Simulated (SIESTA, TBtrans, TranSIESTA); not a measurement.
# Na chain with an N atom bridging one bond: electron transport, part 3 of 5

Aim: the current through Na chain with an N atom bridging one bond as the bias grows, with the potential solved under bias. The current runs along the third cell vector; the first and last atoms are layers of the leads.

SIESTA 5.4.2, TranSIESTA 5.4.2 and TBtrans 5.4.2; PBE, numerical atomic orbitals (SZP), PseudoDojo norm-conserving files converted to PSML; Green functions with half-infinite leads (the session's first sound run).

So far, conductance (G₀): step 4 (T(E) at 0 V, case first run) 0.0180. Also open channels of the lead: step 4 1.000.

## Step 6: Transmission and current under bias, bias 0.25 V

This step: PBE, numerical atomic orbitals (SZP), PseudoDojo norm-conserving files converted to PSML; open system by non-equilibrium Green functions (TBtrans 5.4.2).

The transmission is formed anew from the Hamiltonian under bias, and the current is its integral weighted by the difference of the leads' Fermi functions.

File TBT.fdf:

```
TS.Voltage 0.25 eV
%block TBT.k
  1 0 0 0.0
  0 1 0 0.0
  0 0 1 0.0
%endblock TBT.k
%block TBT.Contour.line
  from -2.0125 eV to 2.0125 eV
  delta 0.025 eV
  method mid-rule
%endblock TBT.Contour.line
TBT.T.Bulk true
TBT.DOS.Gf true
TBT.T.Eig 3
TBT.Elecs.Eta 0.0001 eV
TBT.DOS.A true
TBT.Current.Orb true
%include DEV.fdf
```

The run is started by

```bash
OMP_NUM_THREADS=1 mpirun -n 4 tbtrans TBT.fdf > main.tbt0.25.out
```

What it wrote:

```text
[set-up: chosen lines alone; mixer, timer, moment and ruler lines and repeats of a warning are left out throughout]
                           *  WELCOME TO TBtrans  *
reinit: Reading from file TBT.fdf
reinit: System Label: DEV
tbt: Number of transport k-points = 1
tbt: Electronic temperature (reference)             =  300.0000 K
tbt: Voltage                                        =    0.2500 Volts
tbt:           >> Electrodes <<
tbt: >> Left
tbt:   Chemical shift                               =    0.125000 eV
tbt:   Electronic temperature                       =  300.000000 K
tbt:   Electrode self-energy imaginary Eta          =  0.1000E-03 eV
tbt: >> Right
tbt:   Chemical shift                               =   -0.125000 eV
tbt:   Electronic temperature                       =  300.000000 K
tbt:   Electrode self-energy imaginary Eta          =  0.1000E-03 eV
ts:              >> TBtrans contour <<
 Left principal cell is perfect!
 Right principal cell is perfect!
Region (5): [A]-device
  [ 4 -- 8 ]
  [ 1 -- 3 ]
  [ 4 -- 5 ]
  [ 9 -- 11 ]
  [ 7 -- 8 ]
Region (2): [TRI] device region
tbt: [memory] sum of electrode and sparse: 152.551 kB
tbt: Estimated file size of DEV.TBT.nc: 1.017 MB
[...]
Currents (ensure entire Fermi function window):
Left -> Right, V [V] / I [A]: 0.250000     V / 0.434654E-06 A
Left -> Right, V [V] / P [W]: 0.250000     V / -.682741E-07 W
```

Elapsed: 0.69 s, on 4 MPI ranks of Arm Neoverse V1, shared host; peak memory 0.19 GiB.

This step gave:

- transmission at the Fermi level: 0.01746
- current: 8.69e-7 A, both spins

One spin; bias 0.25 V; set to 0 where a lead has no channel. Table of transmission by energy, zero at the mean Fermi level:

| energy (eV) | transmission |
| --- | --- |
| -2.000 | 0 |
| -1.900 | 0 |
| -1.800 | 0 |
| -1.700 | 0 |
| -1.600 | 0 |
| -1.500 | 0 |
| -1.400 | 0 |
| -1.300 | 0 |
| -1.200 | 0 |
| -1.100 | 0 |
| -1.000 | 0 |
| -0.900 | 0 |
| -0.800 | 0 |
| -0.700 | 0.504 |
| -0.600 | 0.941 |
| -0.500 | 0.962 |
| -0.400 | 0.947 |
| -0.300 | 0.976 |
| -0.200 | 0.568 |
| -0.100 | 0.0217 |
| 0.000 | 0.0175 |
| 0.100 | 0.0571 |
| 0.200 | 0.0821 |
| 0.300 | 0.0966 |
| 0.400 | 0.105 |
| 0.500 | 0.112 |
| 0.600 | 0.117 |
| 0.700 | 0.122 |
| 0.800 | 0.127 |
| 0.900 | 0.133 |
| 1.000 | 0.140 |
| 1.100 | 0.147 |
| 1.200 | 0.155 |
| 1.300 | 0.164 |
| 1.400 | 0.171 |
| 1.500 | 0.177 |
| 1.600 | 0.179 |
| 1.700 | 0.173 |
| 1.800 | 0.168 |
| 1.900 | 0.151 |
| 2.000 | 0.116 |

The current is 0.869 μA for both spins, so I/V is 0.0449 G0. TBtrans prints one spin, half of that.

## Step 7: The open system under bias, bias 0.5 V

This step: PBE, numerical atomic orbitals (SZP), PseudoDojo norm-conserving files converted to PSML; open system by non-equilibrium Green functions (TranSIESTA 5.4.2).

The bias moves on to 0.5 V from the last converged density.

File DEV.fdf:

```
SystemLabel DEV
NumberOfAtoms 11
NumberOfSpecies 2
%block ChemicalSpeciesLabel
  1 11 Na
  2 7 N
%endblock ChemicalSpeciesLabel
LatticeConstant 1.0 Ang
%block LatticeVectors
  9.000000 0.000000 0.000000
  0.000000 9.000000 0.000000
  0.000000 0.000000 33.200000
%endblock LatticeVectors
AtomicCoordinatesFormat Ang
%block AtomicCoordinatesAndAtomicSpecies
  4.500000 4.500000 1.650000 1
  4.500000 4.500000 4.950000 1
  4.500000 4.500000 8.250000 1
  4.500000 4.500000 11.550000 1
  4.500000 4.500000 14.850000 1
  5.696797 4.500000 16.600000 2
  4.500000 4.500000 18.350000 1
  4.500000 4.500000 21.650000 1
  4.500000 4.500000 24.950000 1
  4.500000 4.500000 28.250000 1
  4.500000 4.500000 31.550000 1
%endblock AtomicCoordinatesAndAtomicSpecies
XC.Functional GGA
XC.Authors PBE
PAO.BasisSize SZP
PAO.EnergyShift 0.01 Ry
PAO.SplitNorm 0.15
Mesh.Cutoff 300 Ry
ElectronicTemperature 300 K
Spin non-polarized
MaxSCFIterations 120
SCF.MustConverge true
SCF.DM.Tolerance 0.002
SCF.H.Tolerance 0.03 eV
TS.SCF.DM.Tolerance 0.0001
TS.SCF.H.Tolerance 3.675e-04 Ry
SCF.Mixer.Method Pulay
SCF.Mixer.Weight 0.1
SCF.Mixer.History 4
WriteMullikenPop 1
%block kgrid.MonkhorstPack
  1 0 0 0.0
  0 1 0 0.0
  0 0 5 0.0
%endblock kgrid.MonkhorstPack
%block TS.Elecs
  Left
  Right
%endblock TS.Elecs
%block TS.Elec.Left
  HS ELEC.TSHS
  DM-init bulk
  chemical-potential Left
  semi-inf-direction -A3
  electrode-position 1
  bulk true
  Eta 0.0001 eV
  Out-of-core true
  tbt.Out-of-core false
%endblock TS.Elec.Left
%block TS.Elec.Right
  HS ELEC.TSHS
  DM-init bulk
  chemical-potential Right
  semi-inf-direction +A3
  electrode-position end -1
  bulk true
  Eta 0.0001 eV
  Out-of-core true
  tbt.Out-of-core false
%endblock TS.Elec.Right
%block TS.ChemPots
  Left
  Right
%endblock TS.ChemPots
%block TS.ChemPot.Left
  mu V/2
  contour.eq
    begin
      C-Left
      T-Left
    end
%endblock TS.ChemPot.Left
%block TS.Contour.C-Left
  part circle
  from -80.0 eV + V/2 to -10 kT + V/2
  points 40
  method g-legendre
%endblock TS.Contour.C-Left
%block TS.Contour.T-Left
  part tail
  from prev to inf
  points 10
  method g-fermi
%endblock TS.Contour.T-Left
%block TS.ChemPot.Right
  mu -V/2
  contour.eq
    begin
      C-Right
      T-Right
    end
%endblock TS.ChemPot.Right
%block TS.Contour.C-Right
  part circle
  from -80.0 eV - V/2 to -10 kT - V/2
  points 40
  method g-legendre
%endblock TS.Contour.C-Right
%block TS.Contour.T-Right
  part tail
  from prev to inf
  points 10
  method g-fermi
%endblock TS.Contour.T-Right
TS.Elecs.Neglect.Principal true
TS.Contours.Eq.Pole 2.5 eV
%block TS.Contours.nEq
  neq
%endblock TS.Contours.nEq
%block TS.Contour.nEq.neq
  part line
  from -|V|/2 - 5 kT to |V|/2 + 5 kT
  delta 0.02 eV
  method mid-rule
%endblock TS.Contour.nEq.neq
SaveElectrostaticPotential true
DM.UseSaveDM true
SolutionMethod transiesta
TS.Voltage 0.5 eV
TS.SCF.dQ.Converge false
TS.Contours.nEq.Eta 0.005 eV
```

The run is started by

```bash
OMP_NUM_THREADS=1 mpirun -n 4 siesta DEV.fdf > main.scf0.5.out
```

What it wrote:

```text
[...]
initatomlists: Number of atoms, orbitals, and projectors:     11    89    88
siesta: k-grid: Number of k-points = 3
ts: Voltage                                         =    0.5000 Volts
Attempting to read DM, EDM from TSDE file... Succeeded...
InitMesh: MESH = 96 x 96 x 360 = 3317760
[...]
iscf     Eharris(eV)        E_KS(eV)     FreeEng(eV)     dDmax    Ef(eV) dHmax(eV)
[...]
ts-scf:   28   -14841.843455   -14841.843384   -14841.843384  0.000508 -2.705952  0.001202
ts-q:    40.652    26.678     0.345    26.678     0.347  0.220E-01
[...]
ts-q:    40.651    26.678     0.345    26.678     0.347  0.220E-01
ts-scf:   31   -14841.844042   -14841.843950   -14841.843950  0.000029 -2.705952  0.000526
[...]
SCF Convergence by DM+H criterion
max |DM_out - DM_in|         :     0.0000291759
max |H_out - H_in|      (eV) :     0.0005256437
     Q(TS) - Q(dev)          :     0.0219714074
SCF cycle converged after 31 iterations
Total charge                  [Q]  :     95.02197
Excess charge                [dQ]  :  2.19714E-02
siesta:         Total =  -12700.924298
siesta:         Fermi =      -2.705952
dhscf: Vacuum level (max, mean) =    0.986866    0.137258 eV
Job completed
```

The job ended after 33 s (4 MPI ranks; peak memory 1.1 GiB).

Electrostatic, mean over the points within 1.5 Å of the atoms' projections. Potential energy less that at 0 V, bias 0.5 V against z:

| z (Å) | potential energy less that at 0 V, bias 0.5 V (eV) |
| --- | --- |
| 0 | 0.250 |
| 2 | 0.244 |
| 4 | 0.238 |
| 6 | 0.232 |
| 8 | 0.226 |
| 10 | 0.264 |
| 12 | 0.277 |
| 14 | 0.103 |
| 16 | -0.00805 |
| 18 | -0.0273 |
| 20 | -0.111 |
| 22 | -0.274 |
| 24 | -0.272 |
| 26 | -0.242 |
| 28 | -0.240 |
| 30 | -0.244 |
| 32 | -0.248 |

The open region is not held to a fixed charge; it ends 0.022 electron over neutrality, which is small.

## Step 8: Transmission and current under bias, bias 0.5 V

This step: PBE, numerical atomic orbitals (SZP), PseudoDojo norm-conserving files converted to PSML; open system by non-equilibrium Green functions (TBtrans 5.4.2).

TBT.fdf, as its differences from that of step 6:

```diff
@@ -1,2 +1,2 @@
-TS.Voltage 0.25 eV
+TS.Voltage 0.5 eV
 %block TBT.k
```

The run is started by

```bash
OMP_NUM_THREADS=1 mpirun -n 4 tbtrans TBT.fdf > main.tbt0.5.out
```

What it wrote:

```text
[set-up: chosen lines alone; mixer, timer, moment and ruler lines and repeats of a warning are left out throughout]
                           *  WELCOME TO TBtrans  *
reinit: Reading from file TBT.fdf
reinit: System Label: DEV
tbt: Number of transport k-points = 1
tbt: Electronic temperature (reference)             =  300.0000 K
tbt: Voltage                                        =    0.5000 Volts
tbt:           >> Electrodes <<
tbt: >> Left
tbt:   Chemical shift                               =    0.250000 eV
tbt:   Electronic temperature                       =  300.000000 K
[...]
tbt:   Chemical shift                               =   -0.250000 eV
tbt:   Electronic temperature                       =  300.000000 K
tbt:   Electrode self-energy imaginary Eta          =  0.1000E-03 eV
ts:              >> TBtrans contour <<
 Left principal cell is perfect!
 Right principal cell is perfect!
Region (5): [A]-device
  [ 4 -- 8 ]
  [ 1 -- 3 ]
  [ 4 -- 5 ]
  [ 9 -- 11 ]
  [ 7 -- 8 ]
Region (2): [TRI] device region
tbt: [memory] sum of electrode and sparse: 152.551 kB
tbt: Estimated file size of DEV.TBT.nc: 1.017 MB
[...]
Currents (ensure entire Fermi function window):
Left -> Right, V [V] / I [A]: 0.500000     V / 0.258345E-05 A
Left -> Right, V [V] / P [W]: 0.500000     V / -.953094E-06 W
```

Elapsed: 0.72 s, on 4 MPI ranks; peak memory 0.19 GiB.

One spin; bias 0.5 V; set to 0 where a lead has no channel. Table of transmission by energy, zero at the mean Fermi level:

| energy (eV) | transmission |
| --- | --- |
| -2.000 | 0 |
| -1.900 | 0 |
| -1.800 | 0 |
| -1.700 | 0 |
| -1.600 | 0 |
| -1.500 | 0 |
| -1.400 | 0 |
| -1.300 | 0 |
| -1.200 | 0 |
| -1.100 | 0 |
| -1.000 | 0 |
| -0.900 | 0 |
| -0.800 | 0 |
| -0.700 | 0 |
| -0.600 | 0.632 |
| -0.500 | 0.906 |
| -0.400 | 0.909 |
| -0.350 | 0.913 |
| -0.300 | 0.891 |
| -0.200 | 0.385 |
| -0.100 | 0.00342 |
| 0.000 | 0.0316 |
| 0.100 | 0.0720 |
| 0.200 | 0.0953 |
| 0.300 | 0.108 |
| 0.400 | 0.116 |
| 0.500 | 0.121 |
| 0.600 | 0.125 |
| 0.700 | 0.130 |
| 0.800 | 0.134 |
| 0.900 | 0.140 |
| 1.000 | 0.146 |
| 1.100 | 0.153 |
| 1.200 | 0.161 |
| 1.300 | 0.168 |
| 1.400 | 0.174 |
| 1.500 | 0.177 |
| 1.600 | 0.175 |
| 1.700 | 0.173 |
| 1.800 | 0.159 |
| 1.900 | 0.119 |
| 2.000 | 0.0134 |

The current is 5.17 μA for both spins, so I/V is 0.133 G0. TBtrans prints one spin, half of that.

## Step 9: The open system under bias, bias 0.75 V

This step: PBE, numerical atomic orbitals (SZP), PseudoDojo norm-conserving files converted to PSML; open system by non-equilibrium Green functions (TranSIESTA 5.4.2).

The bias moves on to 0.75 V from the last converged density.

DEV.fdf, as its differences from that of step 7:

```diff
@@ -134,3 +134,3 @@
 SolutionMethod transiesta
-TS.Voltage 0.5 eV
+TS.Voltage 0.75 eV
 TS.SCF.dQ.Converge false
```

The run is started by

```bash
OMP_NUM_THREADS=1 mpirun -n 4 siesta DEV.fdf > main.scf0.75.out
```

What it wrote:

```text
[...]
initatomlists: Number of atoms, orbitals, and projectors:     11    89    88
siesta: k-grid: Number of k-points = 3
ts: Voltage                                         =    0.7500 Volts
Attempting to read DM, EDM from TSDE file... Succeeded...
InitMesh: MESH = 96 x 96 x 360 = 3317760
[...]
iscf     Eharris(eV)        E_KS(eV)     FreeEng(eV)     dDmax    Ef(eV) dHmax(eV)
[...]
ts-scf:   28   -14841.704169   -14841.704145   -14841.704145  0.000447 -2.705952  0.002218
ts-q:    40.678    26.678     0.319    26.678     0.344  0.195E-01
[...]
ts-q:    40.678    26.678     0.319    26.678     0.344  0.193E-01
ts-scf:   31   -14841.703602   -14841.703555   -14841.703555  0.000053 -2.705952  0.000428
[...]
SCF Convergence by DM+H criterion
max |DM_out - DM_in|         :     0.0000531807
max |H_out - H_in|      (eV) :     0.0004281875
     Q(TS) - Q(dev)          :     0.0193215441
SCF cycle converged after 31 iterations
Total charge                  [Q]  :     95.01932
Excess charge                [dQ]  :  1.93215E-02
siesta:         Total =  -12700.783903
siesta:         Fermi =      -2.705952
dhscf: Vacuum level (max, mean) =    1.017981    0.152534 eV
Job completed
```

Elapsed: 32 s, on 4 MPI ranks; peak memory 1.1 GiB.

Electrostatic, mean over the points within 1.5 Å of the atoms' projections. The potential energy less that at 0 V, bias 0.75 V by z:

| z (Å) | potential energy less that at 0 V, bias 0.75 V (eV) |
| --- | --- |
| 0 | 0.375 |
| 1 | 0.369 |
| 2 | 0.364 |
| 3 | 0.358 |
| 4 | 0.351 |
| 5 | 0.345 |
| 6 | 0.338 |
| 7 | 0.332 |
| 8 | 0.329 |
| 9 | 0.333 |
| 10 | 0.348 |
| 11 | 0.370 |
| 12 | 0.348 |
| 13 | 0.251 |
| 14 | 0.102 |
| 15 | -0.00505 |
| 16 | 0.0328 |
| 17 | 0.0929 |
| 18 | -0.0116 |
| 19 | -0.0251 |
| 20 | -0.115 |
| 21 | -0.249 |
| 22 | -0.363 |
| 23 | -0.423 |
| 24 | -0.415 |
| 25 | -0.382 |
| 26 | -0.366 |
| 27 | -0.359 |
| 28 | -0.357 |
| 29 | -0.359 |
| 30 | -0.362 |
| 31 | -0.366 |
| 32 | -0.371 |
| 33 | -0.376 |

The open region is not held to a fixed charge; it ends 0.019 electron over neutrality, which is small.

## Step 10: Transmission and current under bias, bias 0.75 V

This step: PBE, numerical atomic orbitals (SZP), PseudoDojo norm-conserving files converted to PSML; open system by non-equilibrium Green functions (TBtrans 5.4.2).

TBT.fdf, as its differences from that of step 8:

```diff
@@ -1,2 +1,2 @@
-TS.Voltage 0.5 eV
+TS.Voltage 0.75 eV
 %block TBT.k
```

The run is started by

```bash
OMP_NUM_THREADS=1 mpirun -n 4 tbtrans TBT.fdf > main.tbt0.75.out
```

What it wrote:

```text
[set-up: chosen lines alone; mixer, timer, moment and ruler lines and repeats of a warning are left out throughout]
                           *  WELCOME TO TBtrans  *
reinit: Reading from file TBT.fdf
reinit: System Label: DEV
tbt: Number of transport k-points = 1
tbt: Electronic temperature (reference)             =  300.0000 K
tbt: Voltage                                        =    0.7500 Volts
tbt:           >> Electrodes <<
tbt: >> Left
tbt:   Chemical shift                               =    0.375000 eV
tbt:   Electronic temperature                       =  300.000000 K
[...]
tbt:   Chemical shift                               =   -0.375000 eV
tbt:   Electronic temperature                       =  300.000000 K
tbt:   Electrode self-energy imaginary Eta          =  0.1000E-03 eV
ts:              >> TBtrans contour <<
 Left principal cell is perfect!
 Right principal cell is perfect!
Region (5): [A]-device
  [ 4 -- 8 ]
  [ 1 -- 3 ]
  [ 4 -- 5 ]
  [ 9 -- 11 ]
  [ 7 -- 8 ]
Region (2): [TRI] device region
tbt: [memory] sum of electrode and sparse: 152.551 kB
tbt: Estimated file size of DEV.TBT.nc: 1.017 MB
[...]
Currents (ensure entire Fermi function window):
Left -> Right, V [V] / I [A]: 0.750000     V / 0.803404E-05 A
Left -> Right, V [V] / P [W]: 0.750000     V / -.468954E-05 W
```

Elapsed: 0.69 s, on 4 MPI ranks; peak memory 0.2 GiB.

One spin; bias 0.75 V; set to 0 where a lead has no channel. Table of transmission by energy, zero at the mean Fermi level:

| energy (eV) | transmission |
| --- | --- |
| -2.000 | 0 |
| -1.900 | 0 |
| -1.800 | 0 |
| -1.700 | 0 |
| -1.600 | 0 |
| -1.500 | 0 |
| -1.400 | 0 |
| -1.300 | 0 |
| -1.200 | 0 |
| -1.100 | 0 |
| -1.000 | 0 |
| -0.900 | 0 |
| -0.800 | 0 |
| -0.700 | 0 |
| -0.600 | 0 |
| -0.500 | 0.712 |
| -0.400 | 0.915 |
| -0.375 | 0.918 |
| -0.300 | 0.900 |
| -0.200 | 0.614 |
| -0.100 | 0.0680 |
| 0.000 | 0.00787 |
| 0.100 | 0.0515 |
| 0.200 | 0.0814 |
| 0.300 | 0.0980 |
| 0.400 | 0.108 |
| 0.500 | 0.114 |
| 0.600 | 0.119 |
| 0.700 | 0.124 |
| 0.800 | 0.130 |
| 0.900 | 0.136 |
| 1.000 | 0.143 |
| 1.100 | 0.150 |
| 1.200 | 0.158 |
| 1.300 | 0.166 |
| 1.400 | 0.171 |
| 1.500 | 0.174 |
| 1.550 | 0.175 |
| 1.600 | 0.174 |
| 1.700 | 0.161 |
| 1.800 | 0.108 |
| 1.900 | 0.0145 |
| 2.000 | 0.00926 |

The current is 16.1 μA for both spins, so I/V is 0.277 G0. TBtrans prints one spin, half of that.

## Step 11: Transmission and current under bias, bias 1 V

The self-consistent run for this step, of the same form as before, is left out; it ended after 31 cycles with 0.013 electron out of balance. Its potential overshoots the leads' levels.

TBT.fdf, as its differences from that of step 10:

```diff
@@ -1,2 +1,2 @@
-TS.Voltage 0.75 eV
+TS.Voltage 1.0 eV
 %block TBT.k
```

The run is started by

```bash
OMP_NUM_THREADS=1 mpirun -n 4 tbtrans TBT.fdf > main.tbt1.out
```

What it wrote:

```text
[set-up: chosen lines alone; mixer, timer, moment and ruler lines and repeats of a warning are left out throughout]
                           *  WELCOME TO TBtrans  *
reinit: Reading from file TBT.fdf
reinit: System Label: DEV
tbt: Number of transport k-points = 1
tbt: Electronic temperature (reference)             =  300.0000 K
tbt: Voltage                                        =    1.0000 Volts
tbt:           >> Electrodes <<
tbt: >> Left
tbt:   Chemical shift                               =    0.500000 eV
tbt:   Electronic temperature                       =  300.000000 K
[...]
tbt:   Chemical shift                               =   -0.500000 eV
tbt:   Electronic temperature                       =  300.000000 K
tbt:   Electrode self-energy imaginary Eta          =  0.1000E-03 eV
ts:              >> TBtrans contour <<
 Left principal cell is perfect!
 Right principal cell is perfect!
Region (5): [A]-device
  [ 4 -- 8 ]
  [ 1 -- 3 ]
  [ 4 -- 5 ]
  [ 9 -- 11 ]
  [ 7 -- 8 ]
Region (2): [TRI] device region
tbt: [memory] sum of electrode and sparse: 152.551 kB
tbt: Estimated file size of DEV.TBT.nc: 1.017 MB
[...]
Currents (ensure entire Fermi function window):
Left -> Right, V [V] / I [A]:  1.00000     V / 0.411843E-05 A
Left -> Right, V [V] / P [W]:  1.00000     V / -.150592E-05 W
```

The job ended after 0.69 s (4 MPI ranks; peak memory 0.2 GiB).

One spin; bias 1 V; set to 0 where a lead has no channel. Transmission against energy, zero at the mean Fermi level:

| energy (eV) | transmission |
| --- | --- |
| -2.000 | 0 |
| -1.900 | 0 |
| -1.800 | 0 |
| -1.700 | 0 |
| -1.600 | 0 |
| -1.500 | 0 |
| -1.400 | 0 |
| -1.300 | 0 |
| -1.200 | 0 |
| -1.100 | 0 |
| -1.000 | 0 |
| -0.900 | 0 |
| -0.800 | 0 |
| -0.700 | 0 |
| -0.600 | 0 |
| -0.500 | 0 |
| -0.400 | 0 |
| -0.300 | 0.0482 |
| -0.200 | 0.0912 |
| -0.100 | 0.118 |
| 0.000 | 0.134 |
| 0.100 | 0.143 |
| 0.200 | 0.147 |
| 0.300 | 0.150 |
| 0.400 | 0.152 |
| 0.500 | 0.154 |
| 0.600 | 0.156 |
| 0.700 | 0.159 |
| 0.800 | 0.163 |
| 0.900 | 0.167 |
| 1.000 | 0.172 |
| 1.100 | 0.177 |
| 1.200 | 0.181 |
| 1.250 | 0.181 |
| 1.300 | 0.180 |
| 1.400 | 0.179 |
| 1.500 | 0.173 |
| 1.600 | 0.151 |
| 1.700 | 0.0594 |
| 1.800 | 0.0113 |
| 1.900 | 0.00613 |
| 2.000 | 0.00202 |

The current is 8.24 μA for both spins, so I/V is 0.106 G0. TBtrans prints one spin, half of that. It rests on the potential of the step before, which overshoots the leads' levels, so it shares that doubt.

[end of part 3 of 5]

[Logs are printed without paths, hosts, clocks, repeated set-up lines and the standing remarks that a program may print on its own settings, such as how far it seeks lower states.]

[Hosts, paths, dates, database ids (printed as entryN), source tags and the programs' standing remarks are cut or masked in the printed files.]

[The hand estimate by Mott's formula is printed only where it lies within 25 % of the full integral.]
